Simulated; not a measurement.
# SnS2/HfS2: short-period superlattices

How do the layer thicknesses change the gap of SnS2/HfS2? The crystals are SnS2 1T layers and HfS2 1T layers, on a common net of side 3.655 Å (-0.7 % and +0.7 % against typed lattice constants near PBE's). Layer spacings come from each crystal relaxed along the normal on that net, and the joins take the mean spacing. The stacks are then relaxed. The first steps treat the bulk crystals alone.

Method: PBE+D3(BJ) DFT, plane waves, PAW files, in the first sound run; inputs show where later runs differ.

## 1. Set-up

The structure is trigonal, space group P-3m1 (No. 164). The conventional cell has a = 3.655 Å, b = 3.655 Å, c = 5.900 Å, α = 90.00°, β = 90.00°, γ = 120.00°. Nearest to S lie 3 Sn at 2.58 Å. Nearest to Sn lie 6 S at 2.58 Å. Farther neighbours and most contacts between anions are not listed.

## 2. Relaxing along the normal, strain -0.0068, crystal SnS2 1T layers

The crystal is held to the common net and relaxed along the normal.

input.yaml reads:

```yaml
crystal:
  lattice:
    - [3.655, 0.0, 0.0]
    - [-1.8275, 3.1653228508, 0.0]
    - [0.0, 0.0, 5.9]
  atoms:
    - { symbol: S, position: [0.3333333333, 0.6666666667, 0.0] }
    - { symbol: Sn, position: [0.0, 0.0, 0.2508474576] }
    - { symbol: S, position: [0.6666666667, 0.3333333333, 0.5016949153] }
kpoints:
  mp_grid: { grid: [8, 8, 4] }
scf:
  occupations: { method: fixed }
  max_iter: 120
hamiltonian:
  xc: pbe
  dispersion: d3bj
output: {}
relax:
  f_tol: 0.01
  max_steps: 40
  cell: { fix: [a, b, angles] }
```

On the command line:

```bash
$ dft run input.yaml --threads 4 --pin off --max-ram 8192MiB --backend cpu --events-out ev --progress --plain --runs-dir out
```

Numbers of over 12 decimals in the logs are rounded to 6 here.

What it wrote:

```text
Engine: dft, aarch64-unknown-linux-gnu
Pseudopotentials: kind: paw
Pseudopotential: S, paw, valence charge 6, recommended cutoff 420 eV (normal), S.paw
Pseudopotential: Sn, paw, valence charge 14, recommended cutoff 420 eV (normal), Sn.paw
Functional definition: PBE
  parameter kappa = 0.804
  parameter beta = 0.066725
  exchange = pbe_x(kappa = kappa, mu = beta*pi^2/3)
  correlation = pbe_c(beta = beta)
Crystal: 3 atoms, lattice volume = 68.259 Å³
Basis set: ecut = 420 eV, 1315 PW (Γ), exchange–correlation on 50×50×80 points (8 copies of the dense FFT grid, shifted against one another)
Bands: 17, of which v1, the nominal top of the filled ones, is band 13 counted from 1 (12 counted from 0)
Symmetry: 12 space group operations
Space group: P-3m1 (ITA 164), of the structure as read, at distance tolerance 4.1e-5 Å
k-points: 35 of 256
Non-local potential: S, projectors of the file, l = 0: 2, l = 1: 2, l = 2: 2
Non-local potential: Sn, projectors of the file, l = 0: 2, l = 1: 2, l = 2: 2, l = 3: 2
PAW form: soft (Blöchl's): semilocal exchange-correlation on the pseudo side does not see the compensation charge
PAW one-centre angular grid: S, 110 points (default); XC on 64 Gauss nodes
PAW one-centre angular grid: Sn, 590 points (default); XC on 64 Gauss nodes
Initial density: superposition of atomic densities (neutral atoms: chi_scale 0, normalization atom), corrected by the library's trained network
Initial wavefunctions: pseudopotential atomic-orbital guess
Functional: x = pbe(κ = 0.804, μ = 0.219515), c = pbe(β = 0.066725)
SCF iter   1: F=—  HF=-7830.397459 eV  |F-HF|=—  |Δ(HF+E_count)|=         —  Δρ=1.11e-3  dr2=5.90e-4  ethr=1.77e-3  ⟨swp⟩=5.0  Hψ=2792  notcnv=0  defer=67
preconditioner: auto → Resta (q_TF=auto, 2.323 Å⁻¹)  ε∞=3.0  [insulator: Δε(μ)=1.441 eV  Ē_g=16.054 eV  n_scr=22 (ndim 8)  ℏωp=22.9 eV  f_vac=0.023  ε∞_Penn≈3.0]
SCF iter   2: F=—  HF=-7830.396852 eV  |F-HF|=—  |Δ(HF+E_count)|=   6.07e-4  Δρ=6.04e-4  dr2=2.44e-4  ethr=2.27e-6  ⟨swp⟩=2.0  Hψ=1401  notcnv=0  defer=69
SCF iter   3: F=—  HF=-7830.397037 eV  |F-HF|=—  |Δ(HF+E_count)|=   1.85e-4  Δρ=3.84e-4  dr2=8.06e-5  ethr=9.37e-7  ⟨swp⟩=2.0  Hψ=1121  notcnv=0  defer=69
SCF iter   4: F=—  HF=-7830.397068 eV  |F-HF|=—  |Δ(HF+E_count)|=   3.10e-5  Δρ=1.56e-4  dr2=1.38e-5  ethr=3.10e-7  ⟨swp⟩=2.5  Hψ=886  notcnv=0  defer=68
SCF iter   5: F=—  HF=-7830.397065 eV  |F-HF|=—  |Δ(HF+E_count)|=   3.84e-6  Δρ=4.76e-5  dr2=2.70e-6  ethr=5.30e-8  ⟨swp⟩=2.0  Hψ=1050  notcnv=0  defer=69
SCF iter   6: F=—  HF=-7830.397064 eV  |F-HF|=—  |Δ(HF+E_count)|=   6.63e-7  Δρ=2.48e-5  dr2=4.88e-7  ethr=1.04e-8  ⟨swp⟩=2.3  Hψ=767  notcnv=0  defer=69
SCF iter   7: F=-7830.397064 eV  HF=-7830.397064 eV  |F-HF|=3.58e-8  |Δ(HF+E_count)|=   1.62e-7  Δρ=7.20e-6  dr2=3.95e-8  ethr=3.85e-10  ⟨swp⟩=3.1  Hψ=2487  notcnv=0
SCF 1 converged in 7 iterations: F = -7830.397064 eV  dr2 = 3.95e-8
  greatest PAW one-centre occupation: 0.993 electrons in one spin orbital (limit 2), on the Sn atom at site 1 (counted from 0), in its partial waves of l = 2
relax step   1: F+E_penalty+E_count = -7830.39706369 eV  Δ(F+E_penalty+E_count) = +0.000e0 eV  max|allowed force component| = 5.872e-2 eV/Å  Δτ_max = 0.0000 Å  P = +0.403 GPa  Ω = 68.259 Å³  fix = [a, b, alpha, beta, gamma]  reactions: a +0.592, b +0.592 GPa  (7 SCF iters, dr2 threshold 1.00e-7 eV, accepted)
Crystal: 3 atoms, lattice volume = 67.620 Å³
Initial density: handed on by an earlier stage of this run
Initial wavefunctions: those handed on with the density
iter 1 solved again at ethr=1.99e-6 eV; its pass at ethr=3.10e-3 eV (dr2=5.17e-4 eV) is discarded
SCF iter   1: F=—  HF=-7830.397840 eV  |F-HF|=—  |Δ(HF+E_count)|=         —  Δρ=1.07e-3  dr2=5.22e-4  ethr=1.99e-6  ⟨swp⟩=2.1  Hψ=3492  notcnv=0  defer=35
automatic band count: iteration 1 solves 16 bands in place of 17: the levels show a gap, and the empty bands left out lie too high to hold charge; the band table lists the bands solved (type scf.n_extra_bands for more)
preconditioner: auto → Resta (q_TF=auto, 2.327 Å⁻¹)  ε∞=3.2  [insulator: Δε(μ)=1.370 eV  Ē_g=15.537 eV  n_scr=22 (ndim 8)  ℏωp=23.0 eV  f_vac=0.017  ε∞_Penn≈3.2]
SCF iter   2: F=—  HF=-7830.397753 eV  |F-HF|=—  |Δ(HF+E_count)|=   8.70e-5  Δρ=5.82e-4  dr2=1.47e-4  ethr=1.99e-6  ⟨swp⟩=1.9  Hψ=762  notcnv=0  defer=23
SCF iter   3: F=—  HF=-7830.397780 eV  |F-HF|=—  |Δ(HF+E_count)|=   2.72e-5  Δρ=7.60e-5  dr2=7.97e-6  ethr=5.67e-7  ⟨swp⟩=2.2  Hψ=783  notcnv=0  defer=14
SCF iter   4: F=—  HF=-7830.397781 eV  |F-HF|=—  |Δ(HF+E_count)|=   8.65e-7  Δρ=3.18e-5  dr2=7.55e-7  ethr=3.07e-8  ⟨swp⟩=2.3  Hψ=810  notcnv=0  defer=15
SCF iter   5: F=-7830.397782 eV  HF=-7830.397782 eV  |F-HF|=2.31e-8  |Δ(HF+E_count)|=   8.32e-7  Δρ=6.04e-6  dr2=2.01e-8  ethr=8.29e-10  ⟨swp⟩=5.0  Hψ=2052  notcnv=0
SCF 2 converged in 5 iterations: F = -7830.397782 eV  dr2 = 2.01e-8
relax step   2: F+E_penalty+E_count = -7830.39778161 eV  Δ(F+E_penalty+E_count) = -7.179e-4 eV  max|allowed force component| = 8.453e-2 eV/Å  Δτ_max = 0.0254 Å  P = +0.005 GPa  Ω = 67.620 Å³  energy of the carried Pulay correction = +1.706e-4 eV  fix = [a, b, alpha, beta, gamma]  reactions: a +0.320, b +0.320 GPa  (5 SCF iters, dr2 threshold 2.16e-7 eV, accepted)
Crystal: 3 atoms, lattice volume = 67.581 Å³
iter 1 solved again at ethr=2.26e-7 eV; its pass at ethr=3.10e-3 eV (dr2=5.88e-5 eV) is discarded
SCF iter   1: F=—  HF=-7830.398409 eV  |F-HF|=—  |Δ(HF+E_count)|=         —  Δρ=3.25e-4  dr2=7.06e-5  ethr=2.26e-7  ⟨swp⟩=3.1  Hψ=3181  notcnv=0  defer=35
automatic band count: iteration 1 solves 16 bands in place of 17: the levels show a gap, and the empty bands left out lie too high to hold charge; the band table lists the bands solved (type scf.n_extra_bands for more)
preconditioner: auto → Resta (q_TF=auto, 2.327 Å⁻¹)  ε∞=3.2  [insulator: Δε(μ)=1.387 eV  Ē_g=15.553 eV  n_scr=22 (ndim 8)  ℏωp=23.0 eV  f_vac=0.019  ε∞_Penn≈3.2]
SCF iter   2: F=—  HF=-7830.398442 eV  |F-HF|=—  |Δ(HF+E_count)|=   3.32e-5  Δρ=1.70e-4  dr2=1.90e-5  ethr=2.26e-7  ⟨swp⟩=2.3  Hψ=824  notcnv=0  defer=35
SCF iter   3: F=—  HF=-7830.398437 eV  |F-HF|=—  |Δ(HF+E_count)|=   4.77e-6  Δρ=2.67e-5  dr2=9.10e-7  ethr=7.32e-8  ⟨swp⟩=2.5  Hψ=814  notcnv=0  defer=35
SCF iter   4: F=-7830.398437 eV  HF=-7830.398437 eV  |F-HF|=4.37e-8  |Δ(HF+E_count)|=   4.14e-8  Δρ=1.08e-5  dr2=7.75e-8  ethr=1.15e-9  ⟨swp⟩=5.0  Hψ=2094  notcnv=0
SCF 3 converged in 4 iterations: F = -7830.398437 eV  dr2 = 7.75e-8
relax step   3: F+E_penalty+E_count = -7830.39843740 eV  Δ(F+E_penalty+E_count) = -6.558e-4 eV  max|allowed force component| = 1.291e-2 eV/Å  Δτ_max = 0.0057 Å  P = +0.294 GPa  Ω = 67.581 Å³  energy of the carried Pulay correction = +1.812e-4 eV  fix = [a, b, alpha, beta, gamma]  reactions: a +0.518, b +0.518 GPa  (4 SCF iters, dr2 threshold 3.00e-7 eV, accepted)
[...]
relax step   4: F+E_penalty+E_count = -7830.39852527 eV  Δ(F+E_penalty+E_count) = -8.787e-5 eV  max|allowed force component| = 2.348e-4 eV/Å  Δτ_max = 0.0015 Å  P = +0.382 GPa  Ω = 67.447 Å³  energy of the carried Pulay correction = +2.171e-4 eV  fix = [a, b, alpha, beta, gamma]  reactions: a +0.580, b +0.580 GPa  (4 SCF iters, dr2 threshold 5.98e-8 eV, accepted)
Initial wavefunctions: pseudopotential atomic-orbital guess (no wavefunctions were taken with the density)
iter 1 solved again at ethr=3.17e-7 eV; its pass at ethr=3.10e-3 eV (dr2=8.24e-5 eV) is discarded
SCF iter   1: F=—  HF=-7830.398264 eV  |F-HF|=—  |Δ(HF+E_count)|=         —  Δρ=1.36e-5  dr2=1.78e-8  ethr=3.17e-7  ⟨swp⟩=3.3  Hψ=4435  notcnv=0  defer=70
eigensolver tolerance schedule: the retry pair's looser diagonalisation over-reported the residual by 4622.53 of it (diagonalisation noise at 0.90 of the residual, at the tolerance the schedule requests for it); recorded, not acted on — ethr = c·dr2/N_el stays at c = 1.0e-1
preconditioner: auto → Resta (q_TF=auto, 2.328 Å⁻¹)  ε∞=3.1  [insulator: Δε(μ)=1.374 eV  Ē_g=16.056 eV  n_scr=22 (ndim 8)  ℏωp=23.1 eV  f_vac=0.019  ε∞_Penn≈3.1]
SCF iter   2: F=—  HF=-7830.398311 eV  |F-HF|=—  |Δ(HF+E_count)|=   4.71e-5  Δρ=7.24e-6  dr2=5.66e-9  ethr=6.85e-11  ⟨swp⟩=2.7  Hψ=1214  notcnv=0  defer=65
SCF iter   3: F=—  HF=-7830.398311 eV  |F-HF|=—  |Δ(HF+E_count)|=   2.36e-8  Δρ=1.18e-6  dr2=6.02e-10  ethr=2.18e-11  ⟨swp⟩=2.0  Hψ=1050  notcnv=0  defer=65
SCF iter   4: F=—  HF=-7830.398311 eV  |F-HF|=—  |Δ(HF+E_count)|=  1.70e-10  Δρ=3.97e-7  dr2=7.79e-11  ethr=2.32e-12  ⟨swp⟩=2.2  Hψ=964  notcnv=0  defer=65
SCF iter   5: F=-7830.398311 eV  HF=-7830.398311 eV  |F-HF|=1.82e-12  |Δ(HF+E_count)|=  8.91e-11  Δρ=1.13e-7  dr2=1.20e-11  ethr=1.00e-12  ⟨swp⟩=6.1  Hψ=2635  notcnv=0
SCF 5 converged in 5 iterations: F = -7830.398311 eV  dr2 = 1.20e-11
relax step   5: F+E_penalty+E_count = -7830.39831075 eV  Δ(F+E_penalty+E_count) = +2.145e-4 eV  max|allowed force component| = 3.567e-4 eV/Å  Δτ_max = 0.0000 Å  P = +0.381 GPa  Ω = 67.447 Å³  fix = [a, b, alpha, beta, gamma]  reactions: a +0.580, b +0.580 GPa  stress off target by 1.61e-2 GPa on what of the cell is left free  SCF on the basis re-selected at this cell (its energy is not comparable with the rows above)  (5 SCF iters)
basis re-selected at this cell: Δ(F+E_penalty+E_count) = +2.145e-4 eV, ΔP = -0.001 GPa vs the last step (what re-selecting the basis moved, of the pressure what is left beyond the Pulay correction that the steps carried, after the strain that the cell walked since its last selection, with what the two solves' SCF thresholds leave and, on support functions, any second-order correction that the steps lacked; it is no m [...]
SCF converged after 5 iterations
Free energy (F): -7830.398311 eV
Harris-Foulkes:  -7830.398311 eV  (|F-HF|=1.82e-12)
Internal energy: -7830.398311 eV  (E = F + TS)
E sigma→0 (E₀):  -7830.398311 eV
Fermi energy:    6.681517 eV
--- Per-component energies (eV) ---
  E_band       = -116.027319
  E_kinetic    = 400.821591
  E_local      = -1546.770153  (includes V_loc(G=0)·N_el)
  E_nonlocal   = 27.054008
  E_hartree    = 823.378258
  E_xc         = -574.870584
  E_vxc        = -268.975133  (∫ρ·V_xc dr)
  E_paw        = -5343.225965  (= ΣΔE_a)
  E_vpaw       = -374.914216  (= ΣTr[D̂ρ^β])
  E_aug_tail   = 0.000003  (compensation charges beyond the density's cutoff)
  E_ewald      = -1615.796977
  E_disp       = -0.988491  (pairwise vdW)
  E_smearing   = -0.000000  (= −TS)
  E_closure    = 0.000000  (closes the sum)
  Σ components = -7830.398311   (vs F -7830.398311, Δ=0.00e0)
--- Forces (eV/Å), atoms counted from 1 ---
  atom   1  S     -0.00000000     0.00000000    -0.00035668
  atom   2  Sn     0.00000000     0.00000000     0.00000000
  atom   3  S     -0.00000000    -0.00000000     0.00035668
  max |Σ_I F_I| component: 2.78e-17 eV/Å
--- Stress (GPa, compression-positive) ---
        0.579865      -0.000000      -0.000000
        0.000000       0.579865       0.000000
        0.000000       0.000000      -0.016125
  P = ⅓ Tr σ = 0.3812 GPa (3.812 kbar)
--- Relaxed structure (4 steps of the walk, 4 accepted, 1 SCFs on fresh bases) ---
  F+E_penalty+E_count = -7830.39831075 eV   max|allowed force component| = 3.567e-4 eV/Å   (the final SCF, on the basis selected at the relaxed cell)
  cell:  # Å, volume = 67.4471 Å³
    - [3.655000, 0, 0]
    - [-1.827500, 3.165323, 0]
    - [0, 0, 5.829857]
  atoms:
    - { symbol: S, position: [0.333333, 0.666667, -0.0035963] }
    - { symbol: Sn, position: [0, 0, 0.250847] }
    - { symbol: S, position: [0.666667, 0.333333, 0.505291] }
```

It took 3.5 s on 4 threads of Arm Neoverse V1, shared host; peak memory 0.38 GiB; 11 s of CPU time.

The steps of the relaxation:

```
step  energy less that of the first step (eV)  largest force component (eV/Å)  pressure (GPa)  volume (Å³)
   1                                   0.0000                          0.0587            0.40        68.26
   2                                  -0.0007                          0.0845            0.01        67.62
   3                                  -0.0014                          0.0129            0.29        67.58
   4                                  -0.0015                          0.0002            0.38        67.45
  5*                                  -0.0012                          0.0004            0.38        67.45
```

Relaxation steps marked * repeat the geometry before them on a plane-wave basis chosen anew for their cell, so energy and pressure can jump there.

Forces are held to the 12 operations that the run works with; a distortion that breaks them can't arise in this run.

| conventional cell, symmetrised | before | after | change |
| --- | --- | --- | --- |
| a (Å) | 3.655 | 3.655 | -0.0 % |
| b (Å) | 3.655 | 3.655 | -0.0 % |
| c (Å) | 5.900 | 5.830 | -1.2 % |
| volume (Å³/atom) | 22.75 | 22.48 | -1.2 % |

The atoms that moved most (Å, as changes of fractional coordinates times the final cell):

```csv
atom,dx,dy,dz,length
S3,0.000,0.000,0.021,0.021
S1,0.000,0.000,-0.021,0.021
```

Final coordinates:

```xyz
3
Lattice="3.6550 0.0000 0.0000 -1.8275 3.1653 0.0000 0.0000 0.0000 5.8299" Properties=species:S:1:pos:R:3 pbc="T T T"
S     0.0000    2.1102   -0.0210
Sn    0.0000    0.0000    1.4624
S     1.8275    1.0551    2.9458
```

This step gave:

| Property | Result |
| --- | --- |
| free energy | -7830.3983 eV |
| Fermi energy | 6.682 eV |
| pressure | 0.3812 GPa |

The relaxation ends with a largest force component of 3.6e-4 eV/Å.

## 3. The bulk crystal and its band edges, strain -0.0068, crystal SnS2 1T layers

This step: PBE DFT, plane waves, PAW files.

The band edges of this cell are searched, off the mesh as well.

input.yaml reads:

```yaml
crystal:
  lattice:
    - [3.655, 0.0, 0.0]
    - [-1.8275, 3.1653228508, 0.0]
    - [0.0, 0.0, 5.8298565155]
  atoms:
    - { symbol: S, position: [0.3333333333, 0.6666666667, -0.003596301] }
    - { symbol: Sn, position: [0.0, 0.0, 0.2508474576] }
    - { symbol: S, position: [0.6666666667, 0.3333333333, 0.5052912162] }
kpoints:
  mp_grid: { grid: [8, 8, 4] }
  band_path: { path: [VBM, CBM], npoints: 24 }
scf:
  occupations: { method: fixed }
  max_iter: 120
hamiltonian:
  xc: pbe
output:
  eigenvalues: true
checkpoint:
  write: SnS2.run
  compress: false
  write_wavefunctions: false
```

What it wrote:

```text
[...]
Crystal: 3 atoms, lattice volume = 67.447 Å³
Basis set: ecut = 420 eV, 1315 PW (Γ)
Bands: 17, of which v1, the nominal top of the filled ones, is band 13 counted from 1 (12 counted from 0)
Symmetry: 12 space group operations
[...]
k-points: 35 of 256
[...]
SCF iter   1: F=—  HF=-7829.410402 eV  |F-HF|=—  |Δ(HF+E_count)|=         —  Δρ=1.11e-3  dr2=6.21e-4  ethr=1.77e-3  ⟨swp⟩=5.0  Hψ=2789  notcnv=0  defer=66
[...]
SCF iter   7: F=-7829.409862 eV  HF=-7829.409862 eV  |F-HF|=3.07e-8  |Δ(HF+E_count)|=   1.74e-7  Δρ=6.89e-6  dr2=3.48e-8  ethr=3.85e-10  ⟨swp⟩=4.1  Hψ=2972  notcnv=0
SCF 1 converged in 7 iterations: F = -7829.409862 eV  dr2 = 3.48e-8
[...]
NSCF: frozen V_eff on 34 k-points
[...]
SCF converged after 7 iterations
Free energy (F): -7829.409862 eV
[...]
Internal energy: -7829.409862 eV  (E = F + TS)
E sigma→0 (E₀):  -7829.409862 eV
Fermi energy:    6.681554 eV
[...]
--- Band table (eV; the first three rows and the last of 35) ---
  k-point 0: bands = [... 9 lower, 6.0082, 6.2518, 6.2518, 6.6816, 8.4876, 10.2763, 12.0576, 12.0576]
  k-point 1: bands = [... 9 lower, 5.9449, 5.9449, 6.3440, 6.3440, 9.2292, 10.3205, 11.9062, 11.9062]
  k-point 2: bands = [... 9 lower, 5.9029, 5.9029, 6.4154, 6.4154, 9.7238, 10.3512, 11.7652, 11.7652]
  k-point 34: bands = [... 9 lower, 2.7212, 3.4152, 6.2187, 6.3358, 9.4629, 11.8854, 12.0242, 13.4617]
```

Wall time 2.9 s (4 threads); peak memory 0.34 GiB; 10 s of CPU time.

This step gave:

```
free energy         : -7829.4099 eV
gap on the k-mesh   : 1.374 eV
gap on path         : 1.264 eV, by band count; negative where bands overlap
edge places on path : 0, 0.8051 1/A along the path
```

The electronic bands at the labelled points (eV, zero at the Fermi level (highest filled level under fixed occupations); v1 is the highest filled band, c1 the lowest empty one):

```csv
point,v4,v3,v2,v1,c1,c2,c3,c4
VBM,-1.34,-0.52,-0.43,0.02,2.45,4.18,5.06,5.60
halfway,-2.45,-1.86,-0.66,-0.30,2.10,4.84,6.24,6.78
CBM,-2.40,-2.12,-0.84,-0.62,1.28,4.63,6.10,6.42
```

The electronic bands as a text plot (rows in eV, shown from -7.0 to 5.6 only; labels by their first letter):

```
    5.3 |+       +++++++
    4.8 |++++++++  ++++++++++++++++++++++++++++++++++++++++++++++
    4.3 |++++++++++
    3.8 |
    3.2 |
    2.7 | +++++++++++++++++++
    2.2 |+                   ++++++++++++
    1.7 |                                +++++++++++++
    1.2 |                                             +++++++++++
    0.6 |
    0.1 |*****************
   -0.4 |********************************************************
   -0.9 |    ***********              ***************************
   -1.5 |********       *********
   -2.0 | *********************  *******************     ********
   -2.5 |        *******       **********************************
   -3.0 |               ************
   -3.6 |                           **************
   -4.1 |                                         *********
   -4.6 |                                                  ******
   -5.1 |
   -5.6 |*****************************
   -6.2 |                             ************
   -6.7 |                                         ***************
         V                                                      C
```

The searched edges give 1.26 eV, under the 1.37 eV of the mesh, which misses an edge.

[end of part 1 of 4]

[Logs are printed without paths, hosts, clocks, repeated set-up lines and the standing remarks that a program may print on its own settings, such as how far it seeks lower states.]

[Hosts, paths, dates, database ids (printed as entryN), source tags and the programs' standing remarks are cut or masked in the printed files.]
